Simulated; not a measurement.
# Stack of Hf2COF MXene under Hf2NOS MXene, upper layer turned by 180° in a perpendicular field, part 2 of 4

What dipole does a perpendicular field induce in the stack of Hf2COF MXene under Hf2NOS MXene, upper layer turned by 180°? A positive field points along +c.

Plane-wave DFT, LDA, built-in PAW (the session's first sound run).

So far. Step 2 (Relaxing the slab): The lattice constant a goes from 3.253 to 3.223 Å.

## (3) Atoms held, field 0, start network

A sawtooth potential applies the field, turning back in the middle of the vacuum. With the dipole correction the typed value is the field outside the slab. The induced dipole is small, so the SCF threshold is tight.

The cell differs from the one that the last finished run ended in (c 57.758 → 30.688 Å).

input.yaml

```yaml
crystal:
  lattice:
    - [3.2234171652, 0.0, 0.0]
    - [-1.6117085826, 2.791561152, 0.0]
    - [0.0, 0.0, 30.6878961854]
  atoms:
    - { symbol: F, position: [0.3333333333, 0.6666666667, 0.2932752361] }
    - { symbol: Hf, position: [0.6666666667, 0.3333333333, 0.3349131758] }
    - { symbol: C, position: [0.0, 0.0, 0.3735450736] }
    - { symbol: Hf, position: [0.3333333333, 0.6666666667, 0.4188432326] }
    - { symbol: O, position: [0.6666666667, 0.3333333333, 0.4492793372] }
    - { symbol: S, position: [0.0, 0.0, 0.5396611424] }
    - { symbol: Hf, position: [0.6666666667, 0.3333333333, 0.5915118465] }
    - { symbol: "N", position: [0.3333333333, 0.6666666667, 0.634756229] }
    - { symbol: Hf, position: [0.0, 0.0, 0.6760221777] }
    - { symbol: O, position: [0.6666666667, 0.3333333333, 0.7067247639] }
kpoints:
  mp_grid: { grid: [18, 18, 1] }
  band_path:
    path: [[0, 0, 0], [0.5, 0, 0], [0.33333333, 0.33333333, 0], [0, 0, 0]]
    npoints: 16
hamiltonian:
  xc: lda
scf:
  occupations: { method: fermi_dirac, width: 0.05 }
  convergence: { dr2_threshold: 1.0e-10 }
efield:
  axis: 3
  dipole_correction: true
  ramp_position: 0.97
  ramp_width: 0.06
  amplitude: 0
output:
  dos: { projected: true, e_range: [-6, 5] }
  bader: true
  write_potential: true
  write_density: true
  volumetric_format: npy
  elf: true
```

Run with:

```
$ dft run input.yaml --threads 4 --pin off --max-ram 12288MiB --backend cpu --events-out ev --progress --plain --runs-dir out
```

Numbers of over 12 decimals in the logs are rounded to 6 here.

Log:

```text
[...]
Crystal: 10 atoms, lattice volume = 276.141 Å³
Basis set: ecut = 420 eV, 5515 PW (Γ)
Bands: 83, of which v1, the nominal top of the filled ones, is band 69 counted from 1 (68 counted from 0)
Symmetry: 6 space group operations
[...]
k-points: 37 of 324 (time reversal used)
[...]
SCF iter   1: F=—  HF=-65312.357623 eV  |F-HF|=—  |Δ(HF+E_count)|=         —  Δρ=1.11e-2  dr2=6.38e0  ethr=1.77e-3  p=-0.009 e·Å  D=-6.03e-3 V/Å  ΔV_dip=0.19 eV  dr2_dipole=3.74e0  V_vac-E_F(+/−)=4.60/4.42 eV  ⟨swp⟩=7.2  Hψ=12177  notcnv=0  defer=134
efield: sawtooth ramp at fractional position 0.9700 (set: `efield.ramp_position`, or a place that a band, a saddle search or an elastic batch's reference lends), width 0.0600; the density the first Hamiltonian is built on has a dipole p = -0.009 e·Å; the dipole correction subtracts the counter field D = -6.03e-3 V/Å, which shifts the + side's vacuum level by +0.19 eV against the − side's; the planar-averaged density in the ramp window peaks in size at 2.2e-5 e/Å³
[...]
SCF iter   2: F=—  HF=-65312.206330 eV  |F-HF|=—  |Δ(HF+E_count)|=   1.51e-1  Δρ=8.06e-3  dr2=1.44e-1  ethr=1.77e-3  p=-0.071 e·Å  D=-4.65e-2 V/Å  ΔV_dip=1.43 eV  dr2_dipole=1.13e-3  V_vac-E_F(+/−)=4.88/3.45 eV  ⟨swp⟩=2.5  Hψ=4557  notcnv=0  defer=232
[...]
SCF iter  12: F=-65312.172919 eV  HF=-65312.172919 eV  |F-HF|=2.91e-10  |Δ(HF+E_count)|=  2.91e-11  Δρ=8.69e-8  dr2=1.67e-11  ethr=1.00e-12  p=-0.071 e·Å  D=-4.64e-2 V/Å  ΔV_dip=1.42 eV  dr2_dipole=2.33e-12  V_vac-E_F(+/−)=4.79/3.36 eV  ⟨swp⟩=16.9  Hψ=14009  notcnv=0
SCF 1 converged in 12 iterations: F = -65312.172919 eV  dr2 = 1.67e-11
[...]
NSCF: frozen V_eff on 49 k-points
efield: sawtooth ramp at fractional position 0.9700 (kept from the solve that this one continues, or follows in the run), width 0.0600; the density the first Hamiltonian is built on has a dipole p = -0.071 e·Å; the dipole correction subtracts the counter field D = -4.64e-2 V/Å, which shifts the + side's vacuum level by +1.42 eV against the − side's; the planar-averaged density in the ramp window peaks in size at 1.1e-6 e/Å³
[...]
SCF converged after 12 iterations
Free energy (F): -65312.172919 eV
[...]
Internal energy: -65312.149373 eV  (E = F + TS)
E sigma→0 (E₀):  -65312.161146 eV
Entropy (-TS):   -0.023546 eV (-2.355 meV/atom)
Fermi energy:    6.008124 eV
Dipole field:    D = -0.046388 V/Å  (p = -0.070790 e·Å, saw-weighted, corrected)
Work function:   Φ+ = 4.7882 eV   Φ− = 3.3646 eV
Levels:          The Fermi level and band energies are counted from a zero that moves with the ramp; work functions are not
[...]
--- Band table (eV; the first three rows and the last of 37) ---
  k-point 0: bands = [... 65 lower, 3.6619, 5.1574, 5.1574, 6.6907, 6.7614, 6.7614, 6.8750, 6.8750, ... 10 higher]
  k-point 1: bands = [... 65 lower, 3.6263, 4.9169, 5.0635, 6.5827, 6.6352, 6.9080, 6.9317, 6.9381, ... 10 higher]
  k-point 2: bands = [... 65 lower, 3.5331, 4.4849, 4.8751, 6.3152, 6.3831, 7.1037, 7.2236, 7.2368, ... 10 higher]
  k-point 36: bands = [... 65 lower, 2.3218, 2.7816, 3.0658, 6.9459, 7.3494, 7.5704, 7.8591, 8.0674, ... 10 higher]
--- Bader charges: 10 sites ---
  site symbol  charge [e]  shift [e]
     0      F     -0.7957     0.0004
     1     Hf      1.8967     0.0020
     2      C     -2.0228     0.0017
     3     Hf      2.1948     0.0034
     4      O     -1.2630     0.0032
     5      S     -0.9412     0.0001
     6     Hf      1.8000     0.0007
     7      N     -1.8377     0.0017
     8     Hf      2.2478     0.0044
     9      O     -1.2788     0.0033
  estimated error of the sums over rays = 8.1e-4 e
```

Run time: 55 s. Hardware: 4 threads of Intel Xeon Platinum 8375C at 2.90GHz (Ice Lake), shared host; peak memory 1.5 GiB; 3.6 min of CPU time.

This step gave:

* energy at zero smearing: -65312.1611 eV
* work function, upper face: 4.788 eV
* work function, lower face: 3.365 eV
* dipole along the normal: -0.07079 e·Å
* step between the vacuum levels: 1.424 eV

Running mean over a fixed 2.7 Å (it still follows the layers) of the planar mean; the ramp of the sawtooth is left out. Table of electron's electrostatic potential energy less the Fermi level by z:

```
z (Å)  electron's electrostatic potential energy less the Fermi level (eV)
    4                                                                 3.36
    5                                                                 3.36
    6                                                                 3.36
    7                                                                 3.20
    8                                                                0.155
    9                                                                -5.52
   10                                                                -10.3
   11                                                                -10.5
   12                                                                -10.5
   13                                                                -9.57
   14                                                                -4.73
   15                                                               0.0885
   16                                                                -1.50
   17                                                                -7.40
   18                                                                -9.62
   19                                                                -10.4
   20                                                                -11.0
   21                                                                -10.1
   22                                                                -4.55
   23                                                                 2.25
   24                                                                 4.70
   25                                                                 4.79
   26                                                                 4.79
   27                                                                 4.79
```

The density of states has structure finer than the step of the table below, so its rows give means over 0.2 eV, whole bins alone (the curve runs from -6 to 1.99 eV). Peaks (eV: height): -5.37: 15.7, -5.31: 15.3, -4.95: 11.4, -4.70: 20.8, -4.37: 11.8, -4.02: 19.9, -2.75: 14.1.

The density of states by energy, zero at the Fermi level; means over each step:

```
energy (eV)  density of states (states/eV a cell)
       -5.8                                  6.03
       -5.6                                  4.04
       -5.4                                  10.4
       -5.2                                  5.91
       -5.0                                  9.43
       -4.8                                  3.90
       -4.6                                  8.40
       -4.4                                  9.08
       -4.2                                  6.99
       -4.0                                  5.85
       -3.8                                  2.62
       -3.6                                  6.24
       -3.4                                  3.95
       -3.2                                  4.40
       -3.0                                  5.93
       -2.8                                  8.72
       -2.6                                  3.33
       -2.4                                  2.07
       -2.2                                  1.52
       -2.0                                  1.59
       -1.8                                  2.03
       -1.6                                  1.62
       -1.4                                 0.980
       -1.2                                 0.678
       -1.0                                  1.08
       -0.8                                 0.874
       -0.6                                  2.14
       -0.4                                  2.40
       -0.2                                  2.45
        0.0                                  2.66
        0.2                                  3.41
        0.4                                  2.87
        0.6                                  1.70
        0.8                                  2.28
        1.0                                  3.63
        1.2                                  2.91
        1.4                                  2.74
        1.6                                  3.68
        1.8                                  4.08
```

Projected DOS per atom over height of the atomic layer and energy from the Fermi level. Layers: F Hf C Hf O S Hf N Hf O from below.

Values in states/eV, 22 rows by 10 columns, each cell a mean:
```
0.10 1.11 0.10 0.33 0.04 0.12 0.70 0.25 1.17 0.14
0.10 1.05 0.10 0.37 0.06 0.11 0.47 0.13 0.51 0.08
0.07 0.98 0.09 0.41 0.07 0.17 0.58 0.13 0.54 0.09
0.06 0.67 0.07 0.31 0.06 0.11 0.32 0.07 0.34 0.05
0.08 0.89 0.11 0.37 0.10 0.17 0.48 0.09 0.47 0.08
0.06 0.78 0.13 0.34 0.15 0.19 0.46 0.08 0.37 0.10
0.04 0.66 0.15 0.32 0.24 0.19 0.38 0.06 0.25 0.10
0.01 0.22 0.06 0.12 0.12 0.18 0.33 0.04 0.18 0.09
0.00 0.01 0.00 0.00 0.00 0.36 0.29 0.05 0.09 0.06
0.00 0.00 0.00 0.00 0.00 0.73 0.30 0.06 0.03 0.01
0.00 0.00 0.00 0.00 0.01 1.29 0.41 0.11 0.03 0.02
0.00 0.02 0.03 0.00 0.02 1.05 0.27 0.11 0.02 0.03
0.05 0.35 0.68 0.11 0.23 1.32 0.27 0.25 0.06 0.10
0.11 0.75 1.75 0.34 0.97 1.87 0.56 0.33 0.08 0.20
0.07 0.54 1.19 0.33 0.82 0.70 0.26 0.08 0.03 0.05
0.10 0.76 1.50 0.44 0.70 0.64 0.29 0.17 0.04 0.15
0.05 0.38 0.54 0.30 0.51 0.86 0.51 0.89 0.13 0.89
0.12 0.61 1.12 0.53 0.84 0.78 0.84 1.63 0.37 1.91
0.03 0.16 0.39 0.28 0.80 0.60 0.55 1.00 0.32 1.88
0.06 0.19 0.54 1.06 3.04 0.61 0.37 0.50 0.25 0.84
0.04 0.17 0.35 0.78 1.85 0.37 0.62 1.60 0.69 1.17
0.13 0.14 0.33 0.64 1.29 0.14 0.25 0.83 0.77 1.56
```
Columns: height of the atomic layer (Å) from 9 to 21.7 (not evenly spaced); rows upwards: energy from the Fermi level (eV) from -5.96 to 1.96.

The electronic bands at the labelled points (eV, zero at the Fermi level):

```
  point  band 65  band 66  band 67  band 68  band 69  band 70  band 71  band 72
      Γ    -2.35    -2.35    -0.85    -0.85     0.68     0.75     0.75     0.87
halfway    -3.05    -2.73    -2.47    -1.49    -0.51    -0.28     1.44     1.86
      M    -3.68    -2.75    -2.70    -1.68    -1.14    -0.67     1.80     2.45
halfway    -3.68    -3.31    -3.04    -2.50    -0.08     0.03     2.31     2.35
      K    -3.75    -3.69    -3.23    -2.94     0.94     1.34     1.56     1.85
halfway    -3.27    -2.97    -2.76    -1.99     0.37     0.49     0.53     0.73
      Γ    -2.35    -2.35    -0.85    -0.85     0.68     0.75     0.75     0.87
```

ELF in the ca plane at fractional y = 0.667, with atoms of F and Hf and N within 0.2 Å of it. It is the smooth field of the valence electrons, not physical close to the nuclei.

Ten even steps from '0' (0.00) to '9' (0.84), each cell a mean:
```
36751037999623311221222466310000000000000000
46751038999633321211222466410000000000000000
23431025788522213652111344200000000000000000
63110002344321258997311111000000000000000000
96100000001112488469731000000000000000000000
97200000001112488369731000000000000000000000
84100001233321269897411110000000000000000000
22331015777521124763111343100000000000000000
```
Columns run along c (16.0 Å, from fractional 0.43 to 0.95 of the cell), rows up along a (3.2 Å). Atoms in or near the plane, at fractional coordinates: N at (0.63, 0.33).

Valence density in the ca plane at fractional y = 0.667, with atoms of F and Hf and N within 0.2 Å of it. It is the smooth field of the valence electrons, not physical close to the nuclei.

Ten steps, logarithmic in the rise over the least value, from '0' (0 e/Å³) to '9' (25 e/Å³), each cell a mean:
```
00000000000000000012332222111121000012222232
00000000000000000012332222111121100012222233
00000000000000001111222221222211000011221222
00000000000000013432111112467520000001111111
00000000000000136763101113799741000000000011
00000000000000137863101113799741000000000011
00000000000000024542111112577520000000111111
00000000000000001111111111233211000011111111
```
Columns run along c (16.0 Å, from fractional 0.09 to 0.61 of the cell), rows up along a (3.2 Å). Atoms in or near the plane, at fractional coordinates: F at (0.29, 0.33), Hf at (0.42, 0.33).

Electrostatic potential energy in the ca plane at fractional y = 0.667, with atoms of F and Hf and N within 0.2 Å of it. With pseudopotentials it is smooth inside the atoms' cores, unlike the true potential.

Ten even steps from '0' (-34 eV) to '9' (11 eV), each cell a mean:
```
67888888899999977776557887645689999999999999
67888888999999977776457887645688999999999999
78887667899999988887667888766789999999999999
88863113689999999988888546888889999999999999
99840000479999999999885001788899999999999999
99740000479999999999885001788899999999999999
88862002689999999998887435888899999999999999
78886556899999998887778888766789999999999999
```
Columns run along c (16.0 Å, from fractional 0.35 to 0.87 of the cell; values clipped at the 3rd and 97th percentile), rows up along a (3.2 Å). Atoms in or near the plane, at fractional coordinates: Hf at (0.42, 0.33), N at (0.63, 0.33).

The work function of the upper face is 4.79 eV.

## (4) Atoms held, field 0.1 V/Å

input.yaml, as its differences from that of step 3:

```diff
@@ -29,8 +29,6 @@
   dipole_correction: true
-  ramp_position: 0.97
-  ramp_width: 0.06
-  amplitude: 0
+  ramp_position: 0.9514
+  ramp_width: 0.105
+  amplitude: 0.1
 output:
-  dos: { projected: true, e_range: [-6, 5] }
-  bader: true
   write_potential: true
@@ -38,2 +36 @@
   volumetric_format: npy
-  elf: true
```

Log:

```text
[...]
Crystal: 10 atoms, lattice volume = 276.141 Å³
Basis set: ecut = 420 eV, 5515 PW (Γ)
Bands: 83, of which v1, the nominal top of the filled ones, is band 69 counted from 1 (68 counted from 0)
Symmetry: 6 space group operations
[...]
k-points: 37 of 324 (time reversal used)
[...]
k-point 0: bands = [... 65 lower, 3.6561, 5.1523, 5.1523, 6.6862, 6.7596, 6.7596, 6.8693, 6.8693, ... 10 higher]
  k-point 1: bands = [... 65 lower, 3.6206, 4.9117, 5.0583, 6.5796, 6.6193, 6.9062, 6.9259, 6.9352, ... 10 higher]
  k-point 2: bands = [... 65 lower, 3.5278, 4.4799, 4.8695, 6.3111, 6.3728, 7.0976, 7.2197, 7.2353, ... 10 higher]
  k-point 36: bands = [... 65 lower, 2.3169, 2.7769, 3.0597, 6.9360, 7.3502, 7.5704, 7.8523, 8.0561, ... 10 higher]
[key lines of the parts left out:]
SCF converged after 16 iterations
Free energy (F): -65312.169174 eV
Fermi energy:    6.003458 eV
Dipole field:    D = -0.002699 V/Å  (p = -0.004119 e·Å, saw-weighted, corrected)
```

Wall time 39 s (4 threads); peak memory 1.4 GiB; 2.6 min of CPU time.

The dipole is -0.00412 e·Å, 0.0667 e·Å from its value without field.

## (5) Single point, field -0.1 V/Å

input.yaml, as its differences from that of step 4:

```diff
@@ -31,3 +31,3 @@
   ramp_width: 0.105
-  amplitude: 0.1
+  amplitude: -0.1
 output:
```

Log:

```text
[...]
Crystal: 10 atoms, lattice volume = 276.141 Å³
Basis set: ecut = 420 eV, 5515 PW (Γ)
Bands: 83, of which v1, the nominal top of the filled ones, is band 69 counted from 1 (68 counted from 0)
Symmetry: 6 space group operations
[...]
k-points: 37 of 324 (time reversal used)
[...]
k-point 0: bands = [... 65 lower, 3.6562, 5.1509, 5.1509, 6.6834, 6.7516, 6.7516, 6.8691, 6.8691, ... 10 higher]
  k-point 1: bands = [... 65 lower, 3.6204, 4.9104, 5.0572, 6.5739, 6.6384, 6.8981, 6.9260, 6.9294, ... 10 higher]
  k-point 2: bands = [... 65 lower, 3.5269, 4.4784, 4.8690, 6.3072, 6.3817, 7.0982, 7.2156, 7.2266, ... 10 higher]
  k-point 36: bands = [... 65 lower, 2.3151, 2.7747, 3.0604, 6.9443, 7.3369, 7.5587, 7.8543, 8.0671, ... 10 higher]
[key lines of the parts left out:]
SCF converged after 14 iterations
Free energy (F): -65312.183332 eV
Fermi energy:    6.001138 eV
Dipole field:    D = -0.090071 V/Å  (p = -0.137453 e·Å, saw-weighted, corrected)
```

The job ended after 37 s (4 threads; peak memory 1.4 GiB; 2.4 min of CPU time).

The dipole is -0.137 e·Å, -0.0667 e·Å from its value without field.

## (6) Single point, field 0.5 V/Å

input.yaml, as its differences from that of step 5:

```diff
@@ -29,5 +29,5 @@
   dipole_correction: true
-  ramp_position: 0.9514
-  ramp_width: 0.105
-  amplitude: -0.1
+  ramp_position: 0.8981
+  ramp_width: 0.2115
+  amplitude: 0.5
 output:
```

Log:

```text
[...]
Crystal: 10 atoms, lattice volume = 276.141 Å³
Basis set: ecut = 420 eV, 5515 PW (Γ)
Bands: 83, of which v1, the nominal top of the filled ones, is band 69 counted from 1 (68 counted from 0)
Symmetry: 6 space group operations
[...]
k-points: 37 of 324 (time reversal used)
[...]
k-point 0: bands = [... 65 lower, 3.6498, 5.1483, 5.1483, 6.6513, 6.7136, 6.7692, 6.7692, 6.8637, ... 10 higher]
  k-point 1: bands = [... 65 lower, 3.6150, 4.9075, 5.0537, 6.5373, 6.5888, 6.9159, 6.9203, 6.9389, ... 10 higher]
  k-point 2: bands = [... 65 lower, 3.5235, 4.4760, 4.8638, 6.2999, 6.3516, 7.0906, 7.1943, 7.2462, ... 10 higher]
  k-point 36: bands = [... 65 lower, 2.3142, 2.7746, 3.0513, 6.9140, 7.3695, 7.5870, 7.8426, 8.0275, ... 10 higher]
[key lines of the parts left out:]
SCF converged after 17 iterations
Free energy (F): -65312.220911 eV
Fermi energy:    6.001255 eV
Dipole field:    D = 0.172295 V/Å  (p = 0.262931 e·Å, saw-weighted, corrected)
```

Run time: 42 s. Hardware: 4 threads; peak memory 1.4 GiB.

The dipole is 0.263 e·Å, 0.334 e·Å from its value without field.

## (7) Atoms held, field -0.3 V/Å

input.yaml, as its differences from that of step 6:

```diff
@@ -29,6 +29,8 @@
   dipole_correction: true
-  ramp_position: 0.8981
-  ramp_width: 0.2115
-  amplitude: 0.5
+  ramp_position: 0.949
+  ramp_width: 0.1097
+  amplitude: -0.3
 output:
+  dos: { projected: true, e_range: [-6, 5] }
+  bader: true
   write_potential: true
@@ -36 +38,2 @@
   volumetric_format: npy
+  elf: true
```

Log:

```text
[...]
Crystal: 10 atoms, lattice volume = 276.141 Å³
Basis set: ecut = 420 eV, 5515 PW (Γ)
Bands: 83, of which v1, the nominal top of the filled ones, is band 69 counted from 1 (68 counted from 0)
Symmetry: 6 space group operations
[...]
k-points: 37 of 324 (time reversal used)
[...]
--- Bader charges: 10 sites ---
  site symbol  charge [e]  shift [e]
     0      F     -0.7896     0.0004
     1     Hf      1.9064     0.0020
     2      C     -2.0234     0.0017
     3     Hf      2.1946     0.0033
     4      O     -1.2627     0.0032
     5      S     -0.9415     0.0001
     6     Hf      1.7996     0.0007
     7      N     -1.8383     0.0017
     8     Hf      2.2421     0.0044
     9      O     -1.2872     0.0033
  estimated error of the sums over rays = 7.9e-4 e
[key lines of the parts left out:]
SCF converged after 14 iterations
Free energy (F): -65312.224155 eV
Fermi energy:    5.996493 eV
Dipole field:    D = -0.177430 V/Å  (p = -0.270768 e·Å, saw-weighted, corrected)
```

Elapsed: 58 s, on 4 threads; peak memory 1.5 GiB.

The dipole is -0.271 e·Å, -0.200 e·Å from its value without field.

(Continued in part 3 of 4.)

[Logs are printed without paths, hosts, clocks, repeated set-up lines and the standing remarks that a program may print on its own settings, such as how far it seeks lower states.]

[Hosts, paths, dates, database ids (printed as entryN), source tags and the programs' standing remarks are cut or masked in the printed files.]

[Maps of the electrostatic potential energy from the program leave out the sawtooth potential of an applied field or a dipole correction, so their vacuum need not be flat; planar profiles and work functions include it.]

[The density of states shown here was stored with 400 of the rows of the run's finer table, so its peaks can read low, often by over a quarter, or be missed, and its means over a window can be off by a tenth or more.]
